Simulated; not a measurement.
# The 1T-NiO2 bilayer (AA) under a gate, part 3 of 3

How does the 1T-NiO2 bilayer (AA) take up charge from its gate?

Plane-wave DFT, PBE-D3(BJ), built-in PAW.

So far. Step 8 (Gated layer, added electrons -11×10¹³ per cm², start …): Against the uncharged case this takes -8.49 V.

### 9. Gated layer, added electrons 2×10¹³ per cm²

input.yaml reads:

```yaml
crystal:
  lattice:
    - [2.8122418883, 0.0, 0.0]
    - [-1.4061209441, 2.4354729168, 0.0]
    - [0.0, 0.0, 43.2537298277]
  atoms:
    - { symbol: O, position: [0.6666666667, 0.3333333333, 0.42655281] }
    - { symbol: Ni, position: [0.0, 0.0, 0.4484173622] }
    - { symbol: O, position: [0.3333333333, 0.6666666667, 0.4701984643] }
    - { symbol: O, position: [0.6666666667, 0.3333333333, 0.5298015357] }
    - { symbol: Ni, position: [0.0, 0.0, 0.5515826378] }
    - { symbol: O, position: [0.3333333333, 0.6666666667, 0.57344719] }
  periodic: [true, true, false]
  symmetry: { detect: true }
total_charge: -0.013698
kpoints:
  mp_grid: { grid: [66, 66, 1] }
  band_path:
    path: [[0, 0, 0], [0.5, 0, 0], [0.33333333, 0.33333333, 0], [0, 0, 0]]
    npoints: 16
hamiltonian:
  xc: pbe
  dispersion: d3bj
scf:
  occupations: { method: fermi_dirac, width: 0.02585 }
  convergence: { dr2_threshold: 1.0e-10 }
output:
  forces: true
  eigenvalues: true
  dos: { projected: true, e_range: [-3, 3], de: 0.01 }
  write_potential: true
  write_density: true
  volumetric_format: npy
  elf: true
external_charges:
  - { charge: 0, barrier: 10, axis: 3, height: 27.804, sigma: 0.25 }
  - { charge: 0.013698, axis: 3, height: 29.304, sigma: 0.42 }
```

On the command line:

```sh
> dft run input.yaml --threads 4 --pin off --max-ram 12288MiB --backend cpu --events-out ev --progress --plain --runs-dir out
```

Numbers of over 12 decimals in the logs are rounded to 6 here.

Log:

```text
[...]
Crystal: 6 atoms, lattice volume = 296.251 Å³
Basis set: ecut = 420 eV, 5833 PW (Γ), exchange–correlation on 40×40×600 points (8 copies of the dense FFT grid, shifted against one another)
Bands: 37, of which v1, the nominal top of the filled ones, is band 30 counted from 1 (29 counted from 0)
Symmetry: 6 space group operations
k-points: 397 of 4356 (time reversal used)
[...]
--- Band table (eV; the first three rows and the last of 397) ---
  k-point 0: bands = [... 26 lower, -8.2518, -8.2453, -7.5606, -7.3368, -5.0457, -5.0457, -4.9329, -4.9329, ... 3 higher]
  k-point 1: bands = [... 26 lower, -8.2460, -8.2407, -7.5573, -7.3328, -5.0537, -5.0476, -4.9409, -4.9348, ... 3 higher]
  k-point 2: bands = [... 26 lower, -8.2295, -8.2271, -7.5480, -7.3213, -5.0773, -5.0532, -4.9648, -4.9402, ... 3 higher]
  k-point 396: bands = [... 26 lower, -8.0819, -8.0762, -7.9563, -7.9487, -5.8452, -5.8331, -5.6334, -5.6240, ... 3 higher]
[key lines of the parts left out:]
SCF converged after 21 iterations
Free energy (F): -13944.357401 eV
Fermi energy:    -6.243869 eV
```

It took 2.6 min on 4 threads of Intel Xeon Gold 6455B (Sapphire Rapids), shared host; peak memory 2.8 GiB.

The density of states has structure finer than the step of the table below, so its rows give means over 0.1 eV, whole bins alone (the curve runs from -3 to 1.99 eV). Peaks (eV: height): -2.52: 17.7, -2.41: 16.5, -1.84: 12.1, -1.71: 14.2, -1.24: 10.6, 0.40: 13.3, 0.62: 18.2.

Table of density of states by energy, zero at the Fermi level; means over each step:

energy (eV), density of states (states/eV a cell) and a bar:
```
     -2.9        2.4 #####
     -2.8        4.3 #########
     -2.7        6.8 ##############
     -2.6       10.0 #####################
     -2.5       14.4 ##############################
     -2.4       12.7 ###########################
     -2.3        7.8 ################
     -2.2        8.1 #################
     -2.1        8.7 ##################
     -2.0        9.5 ####################
     -1.9        9.0 ###################
     -1.8        8.9 ###################
     -1.7       10.6 ######################
     -1.6        9.1 ###################
     -1.5        7.9 #################
     -1.4        4.2 #########
     -1.3        6.0 #############
     -1.2        2.4 #####
     -1.1        1.3 ###
     -1.0        1.8 ####
     -0.9        0.0 
     -0.8        0.0 
     -0.7        0.0 
     -0.6        0.0 
     -0.5        0.0 
     -0.4        0.0 
     -0.3        0.0 
     -0.2        0.0 
     -0.1        0.0 
      0.0        0.4 #
      0.1        2.1 ####
      0.2        3.1 ######
      0.3        4.0 ########
      0.4       10.1 #####################
      0.5        9.9 #####################
      0.6       12.0 #########################
      0.7        7.3 ###############
      0.8        5.6 ############
      0.9        6.4 #############
      1.0        8.5 ##################
      1.1        7.0 ###############
      1.2        3.2 #######
      1.3        0.7 #
      1.4        0.0
```

Against the uncharged case this takes +1.93 V.

### 10. Gated layer, added electrons 6×10¹³ per cm²

Changes to input.yaml since step 9:

```diff
@@ -14,3 +14,3 @@
   symmetry: { detect: true }
-total_charge: -0.013698
+total_charge: -0.041095
 kpoints:
@@ -36,2 +36,2 @@
   - { charge: 0, barrier: 10, axis: 3, height: 27.804, sigma: 0.25 }
-  - { charge: 0.013698, axis: 3, height: 29.304, sigma: 0.42 }
+  - { charge: 0.041095, axis: 3, height: 29.304, sigma: 0.42 }
```

Log:

```text
[...]
Crystal: 6 atoms, lattice volume = 296.251 Å³
Basis set: ecut = 420 eV, 5833 PW (Γ), exchange–correlation on 40×40×600 points (8 copies of the dense FFT grid, shifted against one another)
Bands: 37, of which v1, the nominal top of the filled ones, is band 30 counted from 1 (29 counted from 0)
Symmetry: 6 space group operations
k-points: 397 of 4356 (time reversal used)
[...]
--- Band table (eV; the first three rows and the last of 397) ---
  k-point 0: bands = [... 26 lower, -6.8048, -6.8048, -6.1901, -5.9088, -3.6904, -3.6904, -3.4847, -3.4847, ... 3 higher]
  k-point 1: bands = [... 26 lower, -6.8117, -6.7990, -6.1867, -5.9048, -3.6985, -3.6923, -3.4927, -3.4866, ... 3 higher]
  k-point 2: bands = [... 26 lower, -6.8283, -6.7824, -6.1772, -5.8937, -3.7223, -3.6979, -3.5165, -3.4921, ... 3 higher]
  k-point 396: bands = [... 26 lower, -6.7325, -6.7077, -6.5124, -6.5024, -4.4817, -4.4615, -4.2037, -4.1902, ... 3 higher]
[key lines of the parts left out:]
SCF converged after 18 iterations
Free energy (F): -13944.472718 eV
Fermi energy:    -4.835857 eV
```

It took 2.1 min on 4 threads; peak memory 2.8 GiB.

Against the uncharged case this takes +4.79 V.

### 11. The series together

This step: plane-wave DFT, PBE-D3(BJ), built-in PAW; charging by gates.

The potential behind each gate is read from every run and counted from the uncharged case.

Voltage on the gate against the layer's Fermi level, from the uncharged case. Table of gate voltage by added electrons:

| added electrons (10¹³ per cm²) | gate voltage (V) |
| --- | --- |
| -11.00 | -8.49 |
| -7.00 | -5.59 |
| -4.00 | -3.41 |
| -2.00 | -1.94 |
| -1.00 | -1.20 |
| 0.00 | 0 |
| 2.00 | 1.93 |
| 6.00 | 4.79 |

Charge step over voltage step between neighbouring densities. Total capacitance against added electrons:

| added electrons (10¹³ per cm²) | total capacitance (µF/cm²) |
| --- | --- |
| -9.00 | 2.21 |
| -5.50 | 2.21 |
| -3.00 | 2.19 |
| -1.50 | 2.15 |
| -0.50 | 1.34 |
| 1.00 | 1.66 |
| 4.00 | 2.24 |

Work function of the face away from the gate. Table of work function of the far face by added electrons:

| added electrons (1e13 /cm²) | work function of the far face (eV) |
| --- | --- |
| -11.00 | 7.77 |
| -7.00 | 7.79 |
| -4.00 | 7.82 |
| -2.00 | 7.84 |
| -1.00 | 7.84 |
| 0.00 | 7.42 |
| 2.00 | 7.01 |
| 6.00 | 7.06 |

By hand: 10¹³ electrons per cm² are 0.001 e/Å², which by Gauss's law end a field of 0.181 V/Å. At 11×10¹³ holes per cm² the field towards a gate is 1.990 V/Å, which over the 4.5 Å from the outer atoms would drop 8.96 V; the run needs 8.49 V.

### 12. A changed input

This step: plane-wave DFT, PBE-D3(BJ), built-in PAW.

A run with a changed input: it repeats the earlier run at -1 × 10¹³ added electrons per cm² with scf.occupations.method from fermi_dirac to methfessel_paxton, scf.occupations.width from 0.02585 to 0.005, kpoints.mp_grid.shift to [0.5, 0.5, 0.0] and kpoints.mp_grid.grid from [66, 66, 1] to [44, 44, 1].

input.yaml, the sections that differ from step 10:

```yaml
total_charge: 0.006849
kpoints:
  mp_grid: { grid: [44, 44, 1], shift: [0.5, 0.5, 0.0] }
scf:
  occupations: { method: methfessel_paxton, width: 0.005 }
  convergence: { dr2_threshold: 1.0e-10 }
output:
  forces: true
  eigenvalues: true
  write_potential: true
  write_density: true
  volumetric_format: npy
external_charges:
  - { charge: 0, barrier: 10, axis: 3, height: 27.804, sigma: 0.25 }
  - { charge: -0.006849, axis: 3, height: 29.304, sigma: 0.42 }
# crystal, hamiltonian: as in step 10
```

Log:

```text
Warning: crystal.symmetry: narrowed to the stabiliser of the k-point mesh — unitary ops 6 → 2; excluded 4 operations that carry a point of the 44×44×1 mesh (shift [0.5, 0.5, 0]) off the mesh (the run samples exactly the mesh kpoints.mp_grid names, as under crystal.symmetry.detect: false, and its converged state has the mesh's symmetry, not the crystal's; ε∞, the Born charges and the force constants of a linear response (`dielectric:` by the response, `phonons.method: dfpt`) are averaged over those of the crystal's operations that the state keeps within a tolerance, where `mesh_tensors`, `unaveraged_element` or `gamma_mean_max_change_ev_ang2` stands beside them; [rest of the remark cut]
[...]
Crystal: 6 atoms, lattice volume = 296.251 Å³
Basis set: ecut = 420 eV, 5833 PW (Γ), exchange–correlation on 40×40×600 points (8 copies of the dense FFT grid, shifted against one another)
Bands: 36, of which v1, the nominal top of the filled ones, is band 30 counted from 1 (29 counted from 0)
Symmetry: 2 space group operations
k-points: 506 of 1936 (time reversal used)
[...]
SCF iter   1: F=—  HF=-13947.167033 eV  |F-HF|=—  |Δ(HF+E_count)|=         —  Δρ=1.04e-1  dr2=2.24e1  ethr=3.10e-3  ⟨swp⟩=16.7  Hψ=136681  notcnv=0
[...]
SCF iter  21: F=-13944.214759 eV  HF=-13944.214759 eV  |F-HF|=4.37e-10  |Δ(HF+E_count)|=   1.72e-9  S|Δr|=    0.00e0  Δρ=1.46e-7  dr2=5.97e-11  ethr=1.00e-12  ⟨swp⟩=26.5  Hψ=186508  notcnv=0
SCF 1 converged in 21 iterations: F = -13944.214759 eV  dr2 = 5.97e-11
[...]
SCF converged after 21 iterations
Stability not checked: this state was not tested for a lower state beside it, because cold or Methfessel-Paxton smearing, or corrected tetrahedra, fill the levels in a way that the test cannot read (fill_not_monotonic; see scf.lower_state_search)
Free energy (F): -13944.214759 eV
[...]
Internal energy: -13944.214754 eV  (E = F + TS)
E sigma→0 (E₀):  -13944.214758 eV
Entropy (-TS):   -0.000005 eV (-0.001 meV/atom)
Fermi energy:    -8.298952 eV
[...]
--- Forces (eV/Å), atoms and charges each counted from 1 ---
  atom   1  O     -0.00001697     0.00000980    -0.00076377
  atom   2  Ni     0.00000757    -0.00000437     0.00763513
  atom   3  O      0.00001036    -0.00000598    -0.00522795
  atom   4  O     -0.00001827     0.00001055    -0.00016792
  atom   5  Ni    -0.00000816     0.00000471     0.01569773
  atom   6  O      0.00002547    -0.00001470    -0.01929209
  external charge   1     0.00000000     0.00000000     0.00274214
  external charge   2     0.00000000     0.00000000    -0.00062027
  max |Σ_I F_I| component, the external charges' with the atoms': 2.99e-6 eV/Å
--- Band table (eV; the first three rows and the last of 506) ---
  k-point 0: bands = [... 26 lower, -9.3207, -9.2828, -8.6044, -8.3999, -6.1005, -6.0905, -6.0278, -6.0175, ... 2 higher]
  k-point 1: bands = [... 26 lower, -9.2922, -9.2571, -8.5885, -8.3797, -6.1440, -6.1013, -6.0718, -6.0278, ... 2 higher]
  k-point 2: bands = [... 26 lower, -9.2474, -9.2134, -8.5671, -8.3515, -6.2198, -6.1497, -6.1185, -6.0455, ... 2 higher]
  k-point 505: bands = [... 26 lower, -9.9200, -9.8515, -9.3771, -9.2932, -6.7433, -6.6724, -6.2013, -6.1133, ... 2 higher]
```

The job ended after 2.6 min (4 threads; peak memory 3.4 GiB; 10 min of CPU time).

| quantity | this run | earlier run | difference |
| --- | --- | --- | --- |
| potential beyond the upper barrier and gate, less the barrier, from the Fermi level (eV) | 8.680 | 8.606 | 0.074 |

It moves by +0.074 eV.

The change shows in the results, which are not taken further.

### 13. Varying the input

Another changed input: it repeats the earlier run at -1 × 10¹³ added electrons per cm² with accuracy to high, scf.algorithm to density_mixing and scf.lower_state_search to off.

Changes to input.yaml since step 12:

```diff
@@ -16,3 +16,3 @@
 kpoints:
-  mp_grid: { grid: [44, 44, 1], shift: [0.5, 0.5, 0.0] }
+  mp_grid: { grid: [66, 66, 1] }
 hamiltonian:
@@ -21,4 +21,6 @@
 scf:
-  occupations: { method: methfessel_paxton, width: 0.005 }
+  occupations: { method: fermi_dirac, width: 0.02585 }
   convergence: { dr2_threshold: 1.0e-10 }
+  algorithm: density_mixing
+  lower_state_search: "off"
 output:
@@ -32 +34,2 @@
   - { charge: -0.006849, axis: 3, height: 29.304, sigma: 0.42 }
+accuracy: high
```

Log:

```text
[...]
Crystal: 6 atoms, lattice volume = 296.251 Å³
Basis set: ecut = 420 eV, 5833 PW (Γ), exchange–correlation on 48×48×720 points (8 copies of the dense FFT grid, shifted against one another)
Bands: 36, of which v1, the nominal top of the filled ones, is band 30 counted from 1 (29 counted from 0)
Symmetry: 6 space group operations
k-points: 397 of 4356 (time reversal used)
[...]
SCF iter   1: F=—  HF=-13947.167547 eV  |F-HF|=—  |Δ(HF+E_count)|=         —  Δρ=1.04e-1  dr2=2.24e1  ethr=3.10e-3  ⟨swp⟩=16.3  Hψ=105998  notcnv=0
[...]
SCF iter  21: F=-13944.215461 eV  HF=-13944.215461 eV  |F-HF|=5.82e-10  |Δ(HF+E_count)|=  1.46e-11  Δρ=1.15e-7  dr2=5.82e-11  ethr=1.00e-12  ⟨swp⟩=27.6  Hψ=137018  notcnv=0
SCF 1 converged in 21 iterations: F = -13944.215461 eV  dr2 = 5.82e-11
[...]
SCF converged after 21 iterations
Free energy (F): -13944.215461 eV
[...]
Internal energy: -13944.214674 eV  (E = F + TS)
E sigma→0 (E₀):  -13944.215068 eV
Entropy (-TS):   -0.000787 eV (-0.131 meV/atom)
Fermi energy:    -8.225054 eV
[...]
--- Forces (eV/Å), atoms and charges each counted from 1 ---
  atom   1  O     -0.00000000     0.00000000    -0.00079027
  atom   2  Ni     0.00000000    -0.00000000     0.00762910
  atom   3  O     -0.00000000    -0.00000000    -0.00523290
  atom   4  O      0.00000000     0.00000000    -0.00016102
  atom   5  Ni     0.00000000     0.00000000     0.01567368
  atom   6  O      0.00000000    -0.00000000    -0.01924219
  external charge   1     0.00000000     0.00000000     0.00274216
  external charge   2     0.00000000     0.00000000    -0.00062027
  max |Σ_I F_I| component, the external charges' with the atoms': 1.70e-6 eV/Å
--- Band table (eV; the first three rows and the last of 397) ---
  k-point 0: bands = [... 26 lower, -9.3301, -9.2904, -8.6099, -8.4067, -6.0872, -6.0872, -6.0144, -6.0144, ... 2 higher]
  k-point 1: bands = [... 26 lower, -9.3245, -9.2860, -8.6066, -8.4026, -6.0951, -6.0891, -6.0225, -6.0163, ... 2 higher]
  k-point 2: bands = [... 26 lower, -9.3081, -9.2725, -8.5974, -8.3911, -6.1186, -6.0947, -6.0463, -6.0217, ... 2 higher]
  k-point 396: bands = [... 26 lower, -9.1252, -9.1228, -9.0356, -9.0261, -6.8935, -6.8860, -6.7015, -6.6954, ... 2 higher]
```

The job ended after 2.5 min (4 threads; peak memory 2.8 GiB).

Numbers from this step:

```yaml
energy_at_zero_smearing: -13944.2151 eV
potential_beyond_the_upper_barrier_and_gate_less_the_barrier_from_the_fermi_level: 8.606 eV
```

| quantity | this run | earlier run | difference |
| --- | --- | --- | --- |
| potential beyond the upper barrier and gate, less the barrier, from the Fermi level (eV) | 8.606 | 8.606 | 1.3e-4 |

Nothing in the table moves by 0.01 in its unit. The run took 21 SCF cycles against 20.

### 14. What came out

* gap with uncharged gates: 1.04 eV
* gate voltage at 11×10¹³ holes per cm²: -8.49 V
* gate voltage at 6×10¹³ electrons per cm²: +4.79 V
* total capacitance near 9×10¹³ holes per cm²: 2.21 µF/cm²

Putting 11×10¹³ holes per cm² on the layer takes -8.49 V on the gate; how far the Fermi level moves against the bands is taken for single layers without spin and with an even electron count alone. Between the first holes and the first electrons the voltage runs over 3.13 V: the drop across the plates for that charge, plus the way of the Fermi level through the region of the 1.04 eV gap. The zero of the voltage lies where the smearing puts the uncharged Fermi level. Plates 4.5 Å apart would give 1.97 µF/cm² in vacuum; the computed total runs from 1.3 to 2.24 µF/cm². A value over that of the plates means that the screening charge has its centre outside the outer atoms; a low density of states works the other way. Few carriers sample few k-points, so the slopes at the lowest densities depend on the mesh and on the temperature. The gates are charged sheets behind model barriers, not atoms. The main runs have no spin polarisation; a magnetic state could lie lower and would change these results.

[Logs are printed without paths, hosts, clocks, repeated set-up lines and the standing remarks that a program may print on its own settings, such as how far it seeks lower states.]

[Hosts, paths, dates, database ids (printed as entryN), source tags and the programs' standing remarks are cut or masked in the printed files.]

[Maps of the electrostatic potential energy from the program leave out the sawtooth potential of an applied field or a dipole correction, so their vacuum need not be flat; planar profiles and work functions include it.]

[The density of states shown here was stored with 400 of the rows of the run's finer table, so its peaks can read low, often by over a quarter, or be missed, and its means over a window can be off by a tenth or more.]
